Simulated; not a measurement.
# How fast states decay through BaCS3, part 3 of 3

Wanted: the relaxed cell of BaCS3, its band edges and its decay constants. It is built by putting S for O in the BaCO3 structure of space group R3m, with the volume rescaled by atomic radii. The parent structure comes from the Materials Project.

unnamed code; PBE DFT, plane waves, PAW files (the session's first sound run).

So far, gap on path (eV): step 3 (band edges) 0.931.

The structure was built from a prototype and need not be the compound's stable phase.

## 6. Band edges at another level, cutoff 780 eV

This step: PBE DFT, plane waves, JTH PAW files (unnamed code).

The edges again with JTH files, at the same atoms. Against that run the cutoff is 780 eV against 420.

The input, input.yaml:

```yaml
crystal:
  lattice:
    - [3.2302528814, 1.8649873707, 3.5084478582]
    - [-3.2302528814, 1.8649873707, 3.5084478582]
    - [0.0, -3.7299747413, 3.5084478582]
  atoms:
    - { symbol: Ba, position: [0.0543102797, 0.0543102797, 0.0543102797] }
    - { symbol: C, position: [0.4623628037, 0.4623628037, 0.4623628037] }
    - { symbol: S, position: [0.1500927035, 0.6106175966, 0.6106175966] }
    - { symbol: S, position: [0.6106175966, 0.1500927035, 0.6106175966] }
    - { symbol: S, position: [0.6106175966, 0.6106175966, 0.1500927035] }
kpoints:
  mp_grid: { grid: [6, 6, 6] }
  band_path: { path: [VBM, CBM], npoints: 30 }
scf:
  occupations: { method: fixed }
hamiltonian:
  xc: pbe
  pseudopotentials: { kind: paw, source: jth }
output:
  eigenvalues: true
```

On the command line:

```console
> dft run input.yaml --threads 2 --pin off --max-ram 4096MiB --backend cpu --events-out ev --progress --plain --runs-dir out
```

Numbers of over 12 decimals in the logs are rounded to 6 here.

Log:

```text
Warning: <dir> the checks of this Ba dataset prove no rule for summing its radial tables, as where they were carried onto another mesh than they were made on, and Gregory's rule is taken, under which a leading mesh point left out moves its sums only by what lay on the interval it spanned. That does not make them correct, and they differ from Quantum ESPRESSO's on this file; a re-export a fraction of a mesh step off can move them. hamiltonian.pseudopotentials.radial_quadrature: simpson_from_first_knot sums it by `pw.x`'s rule; on a PAW file no value gives `pw.x`'s numbers. What more to know: hamiltonian.pseudopotentials.radial_quadrature, in the input reference
Warning: <dir> the checks of this C dataset prove no rule for summing its radial tables, as where they were carried onto another mesh than they were made on, and Gregory's rule is taken, under which a leading mesh point left out moves its sums only by what lay on the interval it spanned. That does not make them correct, and they differ from Quantum ESPRESSO's on this file; a re-export a fraction of a mesh step off can move them. hamiltonian.pseudopotentials.radial_quadrature: simpson_from_first_knot sums it by `pw.x`'s rule; on a PAW file no value gives `pw.x`'s numbers. What more to know: hamiltonian.pseudopotentials.radial_quadrature, in the input reference
Warning: <dir> the checks of this S dataset prove no rule for summing its radial tables, as where they were carried onto another mesh than they were made on, and Gregory's rule is taken, under which a leading mesh point left out moves its sums only by what lay on the interval it spanned. That does not make them correct, and they differ from Quantum ESPRESSO's on this file; a re-export a fraction of a mesh step off can move them. hamiltonian.pseudopotentials.radial_quadrature: simpson_from_first_knot sums it by `pw.x`'s rule; on a PAW file no value gives `pw.x`'s numbers. What more to know: hamiltonian.pseudopotentials.radial_quadrature, in the input reference
Warning: basis.ecutrho_ratio 8 (ecutrho = 6240 eV, dense FFT grid 72×72×72): the grid does not resolve the core-correction charge of C (measure 0.20 e/Å^2.5); warned from 0.08. The energy and each atom's force then go with where the atoms sit on the grid: [figures from the program's tests cut] If this deck is also warned that a cutoff or its ratio is below what is recommended, mend that before anything below. First try basis.xc_grid, which is 1 on this run (the dense grid itself), where it is not refused (2, then 3). Above 1 the core-correction charge is laid on the exchange–correlation grid, and this warning is never given, whether or not the level is enough: [rest of the remark cut]
[...]
Crystal: 5 atoms, lattice volume = 126.817 Å³
Basis set: ecut = 780 eV, 6273 PW (Γ)
Bands: 21, of which v1, the nominal top of the filled ones, is band 16 counted from 1 (15 counted from 0)
Symmetry: 6 space group operations
[...]
k-points: 32 of 216 (time reversal used)
[...]
SCF iter   1: F=—  HF=-8896.303390 eV  |F-HF|=—  |Δ(HF+E_count)|=         —  Δρ=5.89e-2  dr2=4.02e0  ethr=3.10e-3  ⟨swp⟩=6.4  Hψ=4347  notcnv=0  defer=63
[...]
SCF iter   9: F=-8894.774148 eV  HF=-8894.774148 eV  |F-HF|=5.08e-9  |Δ(HF+E_count)|=   1.19e-6  Δρ=6.98e-6  dr2=6.33e-8  ethr=3.13e-10  ⟨swp⟩=17.2  Hψ=5442  notcnv=0
SCF 1 converged in 9 iterations: F = -8894.774148 eV  dr2 = 6.33e-8
[...]
SCF converged after 9 iterations
Free energy (F): -8894.774148 eV
[...]
Internal energy: -8894.774148 eV  (E = F + TS)
E sigma→0 (E₀):  -8894.774148 eV
Fermi energy:    5.519303 eV
[...]
--- Band table (eV; the first three rows and the last of 32) ---
  k-point 0: bands = [... 12 lower, 3.5406, 4.2031, 4.2031, 5.1964, 6.7354, 8.0581, 8.6908, 8.6908, ... 1 higher]
  k-point 1: bands = [... 12 lower, 3.5607, 3.9642, 4.1706, 4.9076, 6.8226, 8.2466, 8.7657, 8.9745, ... 1 higher]
  k-point 2: bands = [... 12 lower, 3.3476, 3.8691, 4.0551, 4.4400, 7.1072, 8.5767, 9.0288, 9.6742, ... 1 higher]
  k-point 31: bands = [... 12 lower, 3.8176, 4.5315, 4.5315, 5.5193, 6.5941, 8.0779, 9.9612, 9.9612, ... 1 higher]
```

It took 14 s on 2 threads of Intel Xeon 6975P-C (Granite Rapids), shared host; peak memory 0.72 GiB.

This step gave:

- free energy: -8894.7741 eV
- Fermi energy: 5.519 eV
- gap on the k-mesh: 0.9148 eV
- gap on path: 0.8897 eV, by band count; negative where bands overlap
- direct gap on path: 1.067 eV

Electronic bands along the path, in eV, zero at the Fermi level (highest filled level under fixed occupations); v1 is the highest filled band, c1 the lowest empty one:

| point | v4 | v3 | v2 | v1 | c1 | c2 | c3 | c4 |
| --- | --- | --- | --- | --- | --- | --- | --- | --- |
| VBM | -1.70 | -0.99 | -0.99 | 0.00 | 1.07 | 2.56 | 4.44 | 4.44 |
| halfway | -1.74 | -1.14 | -1.14 | -0.06 | 1.02 | 2.52 | 4.43 | 4.43 |
| CBM | -1.88 | -1.29 | -1.29 | -0.20 | 0.89 | 2.64 | 3.82 | 3.82 |

The searched edges give 0.890 eV, under the 0.915 eV of the mesh, which misses an edge.

Between step 3 and this run (PBE JTH and cutoff 780 eV) the value for the gap on path moves from 0.931 eV to 0.890 eV.

## 7. Complex bands at another level, cutoff 780 eV

This step: PBE DFT, plane waves, JTH PAW files; complex bands by layer matching along the plane's normal (unnamed code).

The complex bands at that level, over its own gap, at (0, 0) and (0.2135, 0.2135).

The input, input.yaml:

```yaml
crystal:
  lattice:
    - [5.120734122, 0.0, 0.0]
    - [1.045328748, 5.012903924, 0.0]
    - [1.045328748, 0.84983444, 4.94034282]
  atoms:
    - { symbol: Ba, position: [0.0543102797, 0.0543102797, 0.0543102797] }
    - { symbol: C, position: [0.4623628037, 0.4623628037, 0.4623628037] }
    - { symbol: S, position: [0.6106175966, 0.6106175966, 0.1500927035] }
    - { symbol: S, position: [0.1500927035, 0.6106175966, 0.6106175966] }
    - { symbol: S, position: [0.6106175966, 0.1500927035, 0.6106175966] }
kpoints:
  mp_grid: { grid: [6, 6, 6] }
scf:
  occupations: { method: fixed }
hamiltonian:
  xc: pbe
  pseudopotentials: { kind: paw, source: jth }
output:
  eigenvalues: true
  transmission:
    leads: [[0, 0]]
    kpoints: [[0.0, 0.0], [0.2135, 0.2135]]
    e_range: [-1.0, 1.89]
    de: 0.07
```

Log:

```text
[...]
Crystal: 5 atoms, lattice volume = 126.817 Å³
Basis set: ecut = 780 eV, 6273 PW (Γ)
Bands: 21, of which v1, the nominal top of the filled ones, is band 16 counted from 1 (15 counted from 0)
Symmetry: 6 space group operations
[...]
k-points: 32 of 216 (time reversal used)
[...]
SCF iter   1: F=—  HF=-8896.303020 eV  |F-HF|=—  |Δ(HF+E_count)|=         —  Δρ=5.89e-2  dr2=4.02e0  ethr=3.10e-3  ⟨swp⟩=6.4  Hψ=4355  notcnv=0  defer=63
[...]
SCF iter  10: F=-8894.774148 eV  HF=-8894.774148 eV  |F-HF|=1.85e-9  |Δ(HF+E_count)|=  6.73e-11  Δρ=1.72e-6  dr2=5.46e-9  ethr=3.13e-10  ⟨swp⟩=4.2  Hψ=1799  notcnv=0
SCF 1 converged in 10 iterations: F = -8894.774148 eV  dr2 = 5.46e-9
[...]
transmission: 9 of 18 steps passed
transmission: 18 of 18 steps passed
SCF converged after 10 iterations
Free energy (F): -8894.774148 eV
[...]
Internal energy: -8894.774148 eV  (E = F + TS)
E sigma→0 (E₀):  -8894.774148 eV
Fermi energy:    5.519294 eV
[...]
--- Band table (eV; the first three rows and the last of 32) ---
  k-point 0: bands = [... 12 lower, 3.5406, 4.2031, 4.2031, 5.1964, 6.7353, 8.0580, 8.6908, 8.6908, ... 1 higher]
  k-point 1: bands = [... 12 lower, 3.5607, 3.9642, 4.1706, 4.9076, 6.8226, 8.2465, 8.7657, 8.9745, ... 1 higher]
  k-point 2: bands = [... 12 lower, 3.3476, 3.8691, 4.0551, 4.4400, 7.1072, 8.5767, 9.0289, 9.6743, ... 1 higher]
  k-point 31: bands = [... 12 lower, 3.8176, 4.5315, 4.5315, 5.5193, 6.5941, 8.0779, 9.9612, 9.9612, ... 1 higher]
--- Transmission ---
  basis      : 417 plane waves across, 9 finite elements along
  points     : 2, as listed
[...]
crystal 0  : C1S3Ba1, at the sites [0, 0], period 4.9403 Å: whole cells are its period
[...]
channels       : 0.000000e0 a spin
[...]
slowest decay  : 0.2469 /Å at (0.2135, 0.2135)
```

Run time: 77 s. Hardware: 2 threads; peak memory 1.4 GiB; 2.1 min of CPU time.

This step gave:

- level to which the leads are filled: 0.4574 eV from the Fermi level
- decay constant at the filling level, zone centre: 0.2673 Å⁻¹
- decay constant at the filling level, slowest listed point: 0.2469 Å⁻¹

K parallel (0, 0); values up to 1.5 1/Å, a degenerate pair printed once or twice; energies at which all values exceed this have no row. Table of Im kz of the slowest decaying states by energy, zero at the highest filled level on the SCF mesh:

| energy (eV) | decay 1 (Å⁻¹) | decay 2 (Å⁻¹) | decay 3 (Å⁻¹) | decay 4 (Å⁻¹) |
| --- | --- | --- | --- | --- |
| -1.00 | 0.198 | 0.396 | 0.560 | 0.562 |
| -0.86 | 0.230 | 0.431 | 0.552 | 0.568 |
| -0.79 | 0.244 | 0.445 | 0.547 | 0.570 |
| -0.65 | 0.267 | 0.468 | 0.536 | 0.574 |
| -0.51 | 0.285 | 0.485 | 0.525 | 0.575 |
| -0.44 | 0.293 | 0.493 | 0.519 | 0.575 |
| -0.30 | 0.0546 | 0.308 | 0.505 | 0.506 |
| -0.23 | 0.108 | 0.314 | 0.500 | 0.510 |
| -0.09 | 0.165 | 0.325 | 0.486 | 0.519 |
| -0.02 | 0.185 | 0.329 | 0.478 | 0.522 |
| 0.05 | 0.202 | 0.334 | 0.471 | 0.525 |
| 0.12 | 0.216 | 0.337 | 0.462 | 0.528 |
| 0.26 | 0.240 | 0.344 | 0.445 | 0.531 |
| 0.40 | 0.259 | 0.348 | 0.426 | 0.534 |
| 0.47 | 0.267 | 0.350 | 0.416 | 0.535 |
| 0.61 | 0.281 | 0.352 | 0.393 | 0.535 |
| 0.75 | 0.292 | 0.352 | 0.367 | 0.532 |
| 0.82 | 0.297 | 0.351 | 0.352 | 0.527 |
| 0.96 | 0.305 | 0.317 | 0.347 | 0.518 |
| 1.10 | 0.269 | 0.312 | 0.338 | 0.508 |
| 1.17 | 0.183 | 0.280 | 0.314 | 0.327 |
| 1.31 | 0.318 | 0.327 | 0.492 | 0.523 |
| 1.38 | 0.320 | 0.329 | 0.487 | 0.521 |
| 1.52 | 0.322 | 0.328 | 0.475 | 0.515 |
| 1.66 | 0.322 | 0.323 | 0.462 | 0.508 |
| 1.73 | 0.319 | 0.322 | 0.456 | 0.505 |
| 1.87 | 0.0950 | 0.308 | 0.320 | 0.442 |

K parallel (0, 0). The Re kz of states that move upwards, channel 1 by energy, zero at the highest filled level on the SCF mesh:

| energy (eV) | Re kz of states that move upwards, channel 1 (Å⁻¹) |
| --- | --- |
| -1.00 | -0.381 |
| -0.93 | -0.348 |
| -0.86 | -0.317 |
| -0.79 | -0.287 |
| -0.72 | -0.258 |
| -0.58 | -0.198 |
| -0.51 | -0.165 |
| -0.44 | -0.128 |
| -0.37 | -0.0796 |
| -0.30 | - |
| -0.23 | - |
| -0.16 | - |
| -0.09 | - |
| -0.02 | - |
| 0.12 | - |
| 0.19 | - |
| 0.26 | - |
| 0.33 | - |
| 0.40 | - |
| 0.47 | - |
| 0.54 | - |
| 0.61 | - |
| 0.68 | - |
| 0.75 | - |
| 0.89 | - |
| 0.96 | - |
| 1.03 | - |
| 1.10 | - |
| 1.17 | - |
| 1.24 | 0.116 |
| 1.31 | 0.219 |
| 1.38 | 0.283 |
| 1.45 | 0.335 |
| 1.59 | 0.425 |
| 1.66 | 0.470 |
| 1.73 | 0.521 |
| 1.80 | 0.600 |
| 1.87 | - |

K parallel (0.2135, 0.2135); values up to 1.5 1/Å, a degenerate pair printed once or twice; energies at which all values exceed this have no row. Table of Im kz of the slowest decaying states by energy, zero at the highest filled level on the SCF mesh:

| energy (eV) | decay 1 (Å⁻¹) | decay 2 (Å⁻¹) | decay 3 (Å⁻¹) | decay 4 (Å⁻¹) |
| --- | --- | --- | --- | --- |
| -1.00 | 0.181 | 0.325 | 0.385 | 0.445 |
| -0.86 | 0.213 | 0.361 | 0.438 | 0.442 |
| -0.79 | 0.227 | 0.377 | 0.434 | 0.465 |
| -0.65 | 0.249 | 0.403 | 0.425 | 0.502 |
| -0.51 | 0.266 | 0.416 | 0.425 | 0.519 |
| -0.44 | 0.273 | 0.411 | 0.435 | 0.525 |
| -0.30 | 0.285 | 0.401 | 0.452 | 0.533 |
| -0.23 | 0.290 | 0.395 | 0.459 | 0.537 |
| -0.09 | 0.119 | 0.295 | 0.385 | 0.473 |
| -0.02 | 0.149 | 0.296 | 0.380 | 0.479 |
| 0.05 | 0.172 | 0.295 | 0.375 | 0.485 |
| 0.12 | 0.191 | 0.293 | 0.372 | 0.490 |
| 0.26 | 0.221 | 0.281 | 0.366 | 0.498 |
| 0.40 | 0.243 | 0.261 | 0.364 | 0.505 |
| 0.47 | 0.247 | 0.252 | 0.363 | 0.508 |
| 0.61 | 0.210 | 0.268 | 0.363 | 0.512 |
| 0.75 | 0.154 | 0.280 | 0.363 | 0.515 |
| 0.82 | 0.111 | 0.286 | 0.362 | 0.515 |
| 0.96 | 0.294 | 0.361 | 0.508 | 0.515 |
| 1.10 | 0.301 | 0.358 | 0.489 | 0.513 |
| 1.17 | 0.304 | 0.357 | 0.479 | 0.511 |
| 1.31 | 0.308 | 0.352 | 0.460 | 0.507 |
| 1.38 | 0.310 | 0.350 | 0.450 | 0.504 |
| 1.52 | 0.312 | 0.343 | 0.430 | 0.498 |
| 1.66 | 0.313 | 0.335 | 0.413 | 0.491 |
| 1.73 | 0.0997 | 0.313 | 0.329 | 0.405 |
| 1.87 | 0.181 | 0.311 | 0.317 | 0.390 |

K parallel (0.2135, 0.2135). Re kz of states that move upwards, channel 1 against energy, zero at the highest filled level on the SCF mesh:

| energy (eV) | Re kz of states that move upwards, channel 1 (Å⁻¹) |
| --- | --- |
| -1.00 | -0.278 |
| -0.86 | -0.188 |
| -0.72 | -0.120 |
| -0.58 | -0.0585 |
| -0.44 | 0.00398 |
| -0.30 | 0.0782 |
| -0.16 | - |
| -0.02 | - |
| 0.12 | - |
| 0.26 | - |
| 0.40 | - |
| 0.47 | - |
| 0.61 | - |
| 0.75 | - |
| 0.89 | 0.189 |
| 1.03 | 0.346 |
| 1.17 | 0.425 |
| 1.31 | 0.495 |
| 1.45 | 0.567 |
| 1.59 | -0.618 |
| 1.73 | - |
| 1.87 | - |

At the listed wavevectors the last open channel is at -0.23 eV and the next at +0.89 eV on the grid. At +0.47 eV, the grid energy nearest the filling level (the middle of the gap on the SCF mesh), the slowest state at the listed wavevectors decays with κ = 0.247 Å⁻¹, its amplitude falling by e over 4.1 Å; the first such run, plane (101), gave 0.256 Å⁻¹ over as many of its listed wavevectors.

## 8. What came out

```
band gap                                         : 0.931 eV
least decay constant at mid-gap, normal to (101) : 0.234 Å⁻¹
least decay constant on a mesh, normal to (101)  : 0.234 Å⁻¹
least decay constant, JTH files                  : 0.247 Å⁻¹
```

What this shows: With PBE, the slowest decay at the wavevectors tried is κ = 0.234 Å⁻¹, normal to (101). Through such a film the transmission near mid-gap falls as exp(−2κd), a factor of ten every 4.9 Å. A free electron under a barrier of half the gap would need a mass of 0.45 mₑ to decay at this rate. The slowest decay isn't at the zone centre. With JTH files the gap goes from 0.931 to 0.890 eV and the decay constant, over the first 2 listed wavevectors, from 0.256 to 0.247 Å⁻¹. The compound is made up by substitution; its stability against other phases and against distortions of the cell's symmetry was not tested. A semilocal functional narrows gaps, so real decay constants are likely larger.

[Logs are printed without paths, hosts, clocks, repeated set-up lines and the standing remarks that a program may print on its own settings, such as how far it seeks lower states.]

[Hosts, paths, dates, database ids (printed as entryN), source tags and the programs' standing remarks are cut or masked in the printed files.]

[New means built here by substitution; the compound itself may be known and measured.]
